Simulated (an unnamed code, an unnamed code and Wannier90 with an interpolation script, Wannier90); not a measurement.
# From a coarse GW mesh to bands everywhere: BaHCl (P4/nmm), part 2 of 3

Aim: the G0W0 bands of BaHCl (P4/nmm) along the symmetry lines, with the gap off the mesh.

unnamed code; LDA, Wannier functions and G0W0, plane waves, PAW. Known limits of the many-body steps: not at the basis limit; no spin-orbit coupling; coarse k mesh.

So far. Step 2 (LDA bands): The gap is direct, at (0.000, 0.000, 0.500).

**4. Wannier functions by Wannier90 (Ba:6s Cl:3p H:1s) on 8×8×4**

Localised functions give a small Hamiltonian that interpolates between mesh points at no cost.

This step: maximally localised Wannier functions from the overlaps of LDA states (plane waves, PAW).

File w.win:

```
num_iter = 1200
conv_tol = 1.0e-8
conv_window = 5
dis_num_iter = 4000
dis_conv_tol = 1.0e-8
dis_mix_ratio = 0.7
write_hr = true
use_ws_distance = false
num_print_cycles = 50
! dft wannier90 interface
! projections by site (counted from 0) and shell: 0 6S, 1 6S, 4 3P, 5 3P, 2 1S, 3 1S
! states of the run's bands (counted from 1): 1-52
num_bands = 52
num_wann  = 10
dis_win_min = 1.33
dis_win_max = 17.41
dis_froz_min = 1.33
dis_froz_max = 8.34
guiding_centres = true

begin unit_cell_cart
Ang
                    4.408                      0.0                      0.0
                      0.0                    4.408                      0.0
                      0.0                      0.0                    7.202
end unit_cell_cart

begin atoms_frac
Ba                       0.0                      0.5                    0.215
Ba                       0.5                      0.0                    0.785
H                        0.0                      0.0                      0.0
H                        0.5                      0.5                      0.0
Cl                       0.0                      0.5                     0.65
Cl                       0.5                      0.0                     0.35
end atoms_frac

mp_grid = 8 8 4

[... the mesh's points ...]
```

Run with:

```console
$ OMP_NUM_THREADS=1 mpirun -n 4 wannier90.x w > wannier90.x.log
```

Numbers of over 12 decimals in the logs are rounded to 6 here.

Output:

```text
TEM
                                    ------

                              Lattice Vectors (Ang)
                    a_1     4.408000   0.000000   0.000000
                    a_2     0.000000   4.408000   0.000000
                    a_3     0.000000   0.000000   7.202000

                   Unit Cell Volume:     139.93820  (Ang^3)

                        Reciprocal-Space Vectors (Ang^-1)
                    b_1     1.425405   0.000000   0.000000
                    b_2     0.000000   1.425405   0.000000
                    b_3     0.000000   0.000000   0.872422

 *----------------------------------------------------------------------------*
 |   Site       Fractional Coordinate          Cartesian Coordinate (Ang)     |
 +----------------------------------------------------------------------------+
 | ba   1   0.00000   0.50000   0.21500   |    0.00000   2.20400   1.54843    |
 | ba   2   0.50000   0.00000   0.78500   |    2.20400   0.00000   5.65357    |
 | h    1   0.00000   0.00000   0.00000   |    0.00000   0.00000   0.00000    |
 | h    2   0.50000   0.50000   0.00000   |    2.20400   2.20400   0.00000    |
 | cl   1   0.00000   0.50000   0.65000   |    0.00000   2.20400   4.68130    |
 | cl   2   0.50000   0.00000   0.35000   |    2.20400   0.00000   2.52070    |
 *----------------------------------------------------------------------------*
                                ------------
                                K-POINT GRID
                                ------------

             Grid size =  8 x  8 x  4      Total points =  256

 *---------------------------------- MAIN ------------------------------------*
 |  Number of Wannier Functions               :                10             |
 |  Number of Objective Wannier Functions     :                10             |
 |  Number of input Bloch states              :                52             |
 |  Output verbosity (1=low, 5=high)          :                 1             |
 |  Timing Level (1=low, 5=high)              :                 1             |
 |  Optimisation (0=memory, 3=speed)          :                 3             |
 |  Length Unit                               :               Ang             |
 |  Post-processing setup (write *.nnkp)      :                 F             |
 |  Using Gamma-only branch of algorithms     :                 F             |
 *----------------------------------------------------------------------------*
 *------------------------------- WANNIERISE ---------------------------------*
 |  Total number of iterations                :              1200             |
 |  Number of CG steps before reset           :                 5             |
 |  Trial step length for line search         :             2.000             |
 |  Convergence tolerence                     :         0.100E-07             |
 |  Convergence window                        :                 5             |
 |  Iterations between writing output         :                50             |
 |  Iterations between backing up to disk     :               100             |
 |  Write r^2_nm to file                      :                 F             |
 |  Write xyz WF centres to file              :                 F             |
 |  Write on-site energies <0n|H|0n> to file  :                 F             |
 |  Use guiding centre to control phases      :                 T             |
 |  Use phases for initial projections        :                 F             |
 |  Iterations before starting guiding centres:                 0             |
 |  Iterations between using guiding centres  :                 1             |
 *----------------------------------------------------------------------------*
 *------------------------------- DISENTANGLE --------------------------------*
 |  Using band disentanglement                :                 T             |
 |  Total number of iterations                :              4000             |
 |  Mixing ratio                              :             0.700             |
 |  Convergence tolerence                     :         1.000E-08             |
 |  Convergence window                        :                 3             |
 *----------------------------------------------------------------------------*
 *-------------------------------- PLOTTING ----------------------------------*
 |  Plotting Hamiltonian in WF basis          :                 T             |
 *----------------------------------------------------------------------------*

 *---------------------------------- K-MESH ----------------------------------*
 +----------------------------------------------------------------------------+
 |                    Distance to Nearest-Neighbour Shells                    |
 |                    ------------------------------------                    |
 |          Shell             Distance (Ang^-1)          Multiplicity         |
 |          -----             -----------------          ------------         |
 |             1                   0.178176                      4            |
 |             2                   0.218106                      2            |
 |             3                   0.251978                      4            |
 |             4                   0.281632                      8            |
[...]
Sum of centres and spreads ( 19.107634, 11.018232, 28.833475 )    20.46747861

    600    -0.180E-07     0.0001387993       20.4674786051     100.54  <-- CONV
        O_D=      0.0041928 O_OD=      0.1945952 O_TOT=     20.4674786 <-- SPRD
 Delta: O_D= -0.5583151E-08 O_OD= -0.1240245E-07 O_TOT= -0.1798560E-07 <-- DLTA
 ------------------------------------------------------------------------------
 Cycle:    650
[...]
Sum of centres and spreads ( 19.107634, 11.018232, 28.833475 )    20.46747794

    650    -0.115E-07     0.0001319980       20.4674779355     101.05  <-- CONV
        O_D=      0.0041927 O_OD=      0.1945947 O_TOT=     20.4674779 <-- SPRD
 Delta: O_D=  0.4623915E-08 O_OD= -0.1612387E-07 O_TOT= -0.1149996E-07 <-- DLTA
 ------------------------------------------------------------------------------
 Cycle:    700
[...]
Sum of centres and spreads ( 19.107633, 11.018232, 28.833475 )    20.46747731

    700    -0.124E-07     0.0001247917       20.4674773081     101.55  <-- CONV
        O_D=      0.0041926 O_OD=      0.1945942 O_TOT=     20.4674773 <-- SPRD
 Delta: O_D=  0.9890446E-08 O_OD= -0.2229048E-07 O_TOT= -0.1240003E-07 <-- DLTA
 ------------------------------------------------------------------------------
 Cycle:    750
[...]
Sum of centres and spreads ( 19.107633, 11.018232, 28.833475 )    20.46747671

    750    -0.881E-08     0.0001214691       20.4674767106     102.06  <-- CONV
        O_D=      0.0041925 O_OD=      0.1945937 O_TOT=     20.4674767 <-- SPRD
 Delta: O_D=  0.2938925E-08 O_OD= -0.1174472E-07 O_TOT= -0.8805795E-08 <-- DLTA
 ------------------------------------------------------------------------------
 Cycle:    800
[...]
Sum of centres and spreads ( 19.107632, 11.018232, 28.833475 )    20.46747614

    800    -0.111E-07     0.0001166560       20.4674761414     102.57  <-- CONV
        O_D=      0.0041923 O_OD=      0.1945932 O_TOT=     20.4674761 <-- SPRD
 Delta: O_D= -0.1211036E-07 O_OD=  0.9962216E-09 O_TOT= -0.1111414E-07 <-- DLTA
 ------------------------------------------------------------------------------
 Cycle:    850
[...]
Sum of centres and spreads ( 19.107632, 11.018232, 28.833475 )    20.46747559

    850    -0.907E-08     0.0001136117       20.4674755932     103.04  <-- CONV
        O_D=      0.0041922 O_OD=      0.1945928 O_TOT=     20.4674756 <-- SPRD
 Delta: O_D= -0.8118627E-08 O_OD= -0.9519453E-09 O_TOT= -0.9070572E-08 <-- DLTA
 ------------------------------------------------------------------------------
 Cycle:    900
[...]
Sum of centres and spreads ( 19.107631, 11.018232, 28.833475 )    20.46747507

    900    -0.137E-07     0.0001164093       20.4674750719     103.52  <-- CONV
        O_D=      0.0041921 O_OD=      0.1945924 O_TOT=     20.4674751 <-- SPRD
 Delta: O_D= -0.3664993E-08 O_OD= -0.1002295E-07 O_TOT= -0.1368794E-07 <-- DLTA
 ------------------------------------------------------------------------------
 Cycle:    950
[...]
Sum of centres and spreads ( 19.107631, 11.018232, 28.833475 )    20.46747456

    950    -0.758E-08     0.0001097562       20.4674745590     103.98  <-- CONV
        O_D=      0.0041920 O_OD=      0.1945920 O_TOT=     20.4674746 <-- SPRD
 Delta: O_D=  0.2511278E-08 O_OD= -0.1009440E-07 O_TOT= -0.7583118E-08 <-- DLTA
 ------------------------------------------------------------------------------
 Cycle:   1000
[...]
Sum of centres and spreads ( 19.107631, 11.018232, 28.833475 )    20.46747408

   1000    -0.101E-07     0.0001059796       20.4674740841     104.47  <-- CONV
        O_D=      0.0041919 O_OD=      0.1945916 O_TOT=     20.4674741 <-- SPRD
 Delta: O_D=  0.9298455E-08 O_OD= -0.1943648E-07 O_TOT= -0.1013803E-07 <-- DLTA
 ------------------------------------------------------------------------------
 Cycle:   1050
[...]
Sum of centres and spreads ( 19.107630, 11.018232, 28.833475 )    20.46747361

   1050    -0.922E-08     0.0001306828       20.4674736069     104.98  <-- CONV
        O_D=      0.0041918 O_OD=      0.1945912 O_TOT=     20.4674736 <-- SPRD
 Delta: O_D=  0.2520586E-08 O_OD= -0.1173900E-07 O_TOT= -0.9218414E-08 <-- DLTA
 ------------------------------------------------------------------------------

             <<<     Delta < 1.000E-08  over  5 iterations     >>>
             <<< Wannierisation convergence criteria satisfied >>>

 Final State
[...]
WF centre and spread    6  (  2.204746, -0.000001,  2.577434 )     1.74346034
  WF centre and spread    7  (  2.195159,  0.000004,  2.495154 )     1.74497931
  WF centre and spread    8  (  2.206685, -0.000013,  2.496144 )     1.73791217
  WF centre and spread    9  (  0.015520,  0.000032,  0.004225 )     2.21085166
  WF centre and spread   10  (  2.218769,  2.204040,  0.000375 )     2.21183665
  Sum of centres and spreads ( 19.107630, 11.018232, 28.833475 )    20.46747346

         Spreads (Ang^2)       Omega I      =    20.268690593
        ================       Omega D      =     0.004191756
                               Omega OD     =     0.194591110
    Final Spread (Ang^2)       Omega Total  =    20.467473458
 ------------------------------------------------------------------------------

 Writing checkpoint file w.chk... done

 *---------------------------------------------------------------------------*
 |                               PLOTTING                                    |
 *---------------------------------------------------------------------------*

 All done: wannier90 exiting
```

Numbers from this step:

```yaml
gauge_invariant_spread: 20.27 Å²
diagonal_spread: 0.004192 Å²
off_diagonal_spread: 0.1946 Å²
total_spread: 20.47 Å²
disentanglement_steps: 3310
r_m_s_interpolation_error: 0.004375 eV
r_m_s_error_near_the_gap: 0.007141 eV
```

Near the gap the model misses directly solved bands by 7.1 meV r.m.s. and by 61 meV at most in the window tested. This tests the starting bands, not the corrections carried with them.

Wannier functions, by row:

```csv
function,x (Å),y (Å),z (Å),spread (Å²),nearest atom,distance (Å)
1,4.06,2.204,1.872,2.771,Ba1,0.475
2,6.213,-0.001,5.351,2.823,Ba2,0.501
3,0.001,2.204,4.625,1.744,Cl5,0.057
4,-0.01,2.204,4.707,1.745,Cl5,0.027
5,0.003,2.204,4.705,1.736,Cl5,0.024
6,2.205,0,2.577,1.743,Cl6,0.057
7,2.195,0,2.495,1.745,Cl6,0.027
8,2.207,0,2.496,1.738,Cl6,0.025
9,0.016,0,0.004,2.211,H3,0.016
10,2.219,2.204,0,2.212,H4,0.015
```

Frozen up to 3.49 eV; above it the model need not follow the bands. Electronic bands along the path, in eV, zero at the valence-band top:

```csv
point,band 15,band 16,band 17,band 18,band 19,band 20
Γ,-1.90,-1.90,-0.93,-0.31,4.30,5.60
halfway,-2.17,-1.96,-0.47,-0.24,5.95,6.58
X,-2.20,-2.20,-0.30,-0.30,7.65,7.72
halfway,-2.22,-2.22,-0.38,-0.38,8.18,8.26
M,-1.98,-1.98,-0.29,-0.29,8.77,8.84
halfway,-2.10,-1.97,-0.53,-0.23,7.06,7.35
Γ,-1.90,-1.90,-0.93,-0.31,4.30,5.60
halfway,-1.89,-1.89,-0.40,-0.29,3.23,6.31
Z,-1.88,-1.88,-0.27,0.00,2.99,6.65
halfway,-2.18,-2.16,-0.15,-0.03,4.85,7.26
R,-2.28,-2.28,-0.09,-0.09,7.64,7.70
halfway,-2.23,-2.23,-0.22,-0.22,8.17,8.24
A,-1.96,-1.96,-0.28,-0.28,8.76,8.83
halfway,-2.28,-1.96,-0.17,-0.10,6.41,7.78
Z,-1.88,-1.88,-0.27,0.00,2.99,6.65
jump to X,-2.20,-2.20,-0.30,-0.30,7.65,7.72
halfway,-2.24,-2.24,-0.20,-0.20,7.64,7.71
R,-2.28,-2.28,-0.09,-0.09,7.64,7.70
jump to M,-1.98,-1.98,-0.29,-0.29,8.77,8.84
halfway,-1.97,-1.97,-0.29,-0.29,8.76,8.84
A,-1.96,-1.96,-0.28,-0.28,8.76,8.83
```

The same for Kohn-Sham, solved directly:

```csv
point,band 15,band 16,band 17,band 18,band 19,band 20
Γ,-1.90,-1.90,-0.93,-0.31,3.61,4.19
X,-2.20,-2.20,-0.30,-0.30,4.62,4.62
M,-1.98,-1.98,-0.29,-0.29,4.04,4.04
Γ,-1.90,-1.90,-0.93,-0.31,3.61,4.19
Z,-1.88,-1.88,-0.27,0.00,2.99,3.91
R,-2.28,-2.28,-0.09,-0.09,4.70,4.70
A,-1.96,-1.96,-0.28,-0.28,5.04,5.04
Z,-1.88,-1.88,-0.27,0.00,2.99,3.91
X,-2.20,-2.20,-0.30,-0.30,4.62,4.62
R,-2.28,-2.28,-0.09,-0.09,4.70,4.70
M,-1.98,-1.98,-0.29,-0.29,4.04,4.04
A,-1.96,-1.96,-0.28,-0.28,5.04,5.04
```

The first set of electronic bands as a text plot (rows in eV, shown from -3.4 to 5.6 only):

```
    5.4 |  +                +
    5.0 |                    +        +              +
    4.7 | +
    4.3 |+                    ++
    3.9 |                            +                +
    3.5 |                       +
    3.2 |                        ++++                  ++
    2.8 |
    2.4 |
    2.0 |
    1.7 |
    1.3 |
    0.9 |
    0.6 |
    0.2 |                          **                   *
   -0.2 |********************************************************
   -0.6 |  **          *******  *
   -0.9 |**                   **
   -1.3 |
   -1.7 |
   -2.1 |********************************   ***************  ****
   -2.4 |********************************************************
   -2.8 |*****      ********************       **********    ****
   -3.2 |    *******   ***        ************* ******** ****
         Γ     X     M         Γ   Z     R     A        Z|X R|M A
```

**5. G0W0 at every point of the mesh: 4×4×2 mesh, 526 empty bands, screening to 140 eV**

Now the one-shot GW correction: screening in the RPA, then the self-energy of the levels asked for.

This step: G0W0 on LDA, plane waves, PAW.

File input.yaml:

```yaml
crystal:
  lattice:
    - [4.408, 0.0, 0.0]
    - [0.0, 4.408, 0.0]
    - [0.0, 0.0, 7.202]
  atoms:
    - { symbol: Ba, position: [0.0, 0.5, 0.215] }
    - { symbol: Ba, position: [0.5, 0.0, 0.785] }
    - { symbol: H, position: [0.0, 0.0, 0.0] }
    - { symbol: H, position: [0.5, 0.5, 0.0] }
    - { symbol: Cl, position: [0.0, 0.5, 0.65] }
    - { symbol: Cl, position: [0.5, 0.0, 0.35] }
kpoints:
  mp_grid: { grid: [4, 4, 2] }
hamiltonian:
  xc: lda
scf:
  occupations: { method: fixed }
gw:
  n_empty_bands: 526
  ecut_chi: 140.0
  qp_bands: [v8, c1]
  screening: { model: contour_deformation }
```

Run with:

```console
$ dft run input.yaml --threads 4 --pin off --max-ram 18432MiB --backend cpu --events-out ev --progress --plain --runs-dir out
```

Output:

```text
[...]
Crystal: 6 atoms, lattice volume = 139.938 Å³
Basis set: ecut = 420 eV, 2713 PW (Γ)
Bands: 24, of which v1, the nominal top of the filled ones, is band 18 counted from 1 (17 counted from 0)
Symmetry: 16 space group operations
[...]
k-points: 12 of 32
[...]
SCF iter   1: F=—  HF=-13688.365004 eV  |F-HF|=—  |Δ(HF+E_count)|=         —  Δρ=7.91e-3  dr2=8.45e-2  ethr=1.77e-3  ⟨swp⟩=5.8  Hψ=1354  notcnv=0  defer=33
[...]
SCF iter   6: F=-13688.334846 eV  HF=-13688.334846 eV  |F-HF|=7.76e-9  |Δ(HF+E_count)|=   4.68e-7  Δρ=5.43e-6  dr2=5.74e-8  ethr=2.78e-10  ⟨swp⟩=11.4  Hψ=1594  notcnv=0
SCF 1 converged in 6 iterations: F = -13688.334846 eV  dr2 = 5.74e-8
[...]
G₀W₀ screening: q 1/12
[... further progress lines ...]
SCF converged after 6 iterations
Free energy (F): -13688.334846 eV
[...]
Internal energy: -13688.334846 eV  (E = F + TS)
E sigma→0 (E₀):  -13688.334846 eV
Fermi energy:    4.852919 eV
[...]
--- Band table (eV; the first three rows and the last of 12) ---
  k-point 0: bands = [... 14 lower, 2.9559, 2.9559, 3.9269, 4.5441, 8.4635, 9.0429, 9.4828, 9.6358, ... 2 higher]
  k-point 1: bands = [... 14 lower, 2.9756, 2.9756, 4.5839, 4.8529, 7.8423, 8.7668, 9.9290, 9.9290, ... 2 higher]
  k-point 2: bands = [... 14 lower, 2.6788, 2.8953, 4.3852, 4.6128, 8.8964, 9.1949, 9.2879, 9.3614, ... 2 higher]
  k-point 11: bands = [... 14 lower, 2.8893, 2.8893, 4.5752, 4.5752, 9.8893, 9.8893, 10.5933, 10.5933, ... 2 higher]
--- G₀W₀: contour deformation, 6 samples at zero and on the imaginary axis and 2 off it, 32 q-points, 526 empty bands' worth ---
  eigenvalues of the whole cell's RPA ε∞ on this k-mesh (on a slab, of 1 + 4πα/V) = 3.5554, 3.5554, 3.6287; static W/v taken at q = 0 is 0.278947
  bands read: the sum over 544 bands ends inside a degenerate multiplet in 1 slot, whose members it reads at an even weight; the widest, k=1: bands 544 to 545 (counted from 1) at 1/2 each
    ik  band        ε_KS         Σx   Σc(E_QP)       V_xc       Z   E_QP_lin       E_QP  E_QP is
     0    11      1.9889   -19.6681     3.0867   -15.2509  0.7546     0.6226     0.6583  root
     0    12      2.3783   -20.2192     2.9217   -15.9659  0.7639     1.0162     1.0467  root
     0    13      2.3783   -20.2192     2.9217   -15.9659  0.7639     1.0162     1.0467  root
     0    14      2.7230   -20.2767     2.8714   -16.1230  0.7633     1.4127     1.4407  root
     0    15      2.9559   -20.7632     2.8116   -16.6548  0.7674     1.6327     1.6591  root
     0    16      2.9559   -20.7632     2.8116   -16.6548  0.7674     1.6327     1.6591  root
     0    17      3.9269   -15.1394     2.2644   -11.6720  0.7618     2.6967     2.7238  root
     0    18      4.5441   -13.5111     1.8138   -10.5237  0.7701     3.3492     3.3705  root
     0    19      8.4635    -5.3405    -3.9417   -10.2086  0.8208     9.3995     9.3899  root
     1    11      1.8415   -19.2705     3.0453   -14.9029  0.7559     0.4831     0.5191  root
     1    12      1.9683   -18.3611     3.1609   -13.9205  0.7398     0.6495     0.6885  root
     1    13      2.3591   -20.1926     2.9264   -15.9345  0.7637     0.9967     1.0274  root
     1    14      2.3591   -20.1926     2.9264   -15.9345  0.7637     0.9967     1.0274  root
     1    15      2.9756   -20.8129     2.8096   -16.7063  0.7676     1.6523     1.6786  root
[...]
11    15      2.8893   -20.7349     2.8048   -16.6324  0.7681     1.5650     1.5916  root
    11    16      2.8893   -20.7349     2.8048   -16.6324  0.7681     1.5650     1.5916  root
    11    17      4.5752   -14.6653     2.1281   -11.2652  0.7672     3.2761     3.3031  root
    11    18      4.5752   -14.6653     2.1281   -11.2652  0.7672     3.2761     3.3031  root
    11    19      9.8893    -6.9283    -4.1644   -12.0788  0.8060    10.8888    10.8754  root
```

It took 7.1 min on 4 threads; peak memory 2.2 GiB.

Numbers from this step:

```yaml
bands_summed: 544
rpa_eps_infinity_on_this_mesh_eigenvalues: 3.555, 3.555, 3.629
plane_waves_in_the_screening_matrix: 513
q_points_in_the_mesh: 32
g0w0_gap_on_the_mesh: 5.084 eV
k_of_the_valence_top: 0, 0, -0.5
k_of_the_conduction_bottom: 0, 0, -0.5
starting_gap_on_the_mesh: 2.989 eV
z_at_the_valence_top: 0.7715
z_at_the_conduction_bottom: 0.8267
least_direct_g0w0_gap_on_the_computed_points: 5.084 eV
```

The gap on the mesh goes from 2.99 eV to 5.08 eV, a correction of +2.09 eV. Between the two edge states, bare exchange in place of the xc potential would open the gap by 8.06 eV, and correlation takes back 5.97 eV.

[end of part 2 of 3]

[Paths, hosts, dates, memory and timing lines, banners, echoed tables and standing remarks are left out of the program output.]

[Logs are printed without paths, hosts, clocks, repeated set-up lines and the standing remarks that a program may print on its own settings, such as how far it seeks lower states.]

[Runs of the session that timed out or met a known fault of the program may be left out.]

[Hosts, paths, dates, database ids (printed as entryN), source tags and the programs' standing remarks are cut or masked in the printed files.]
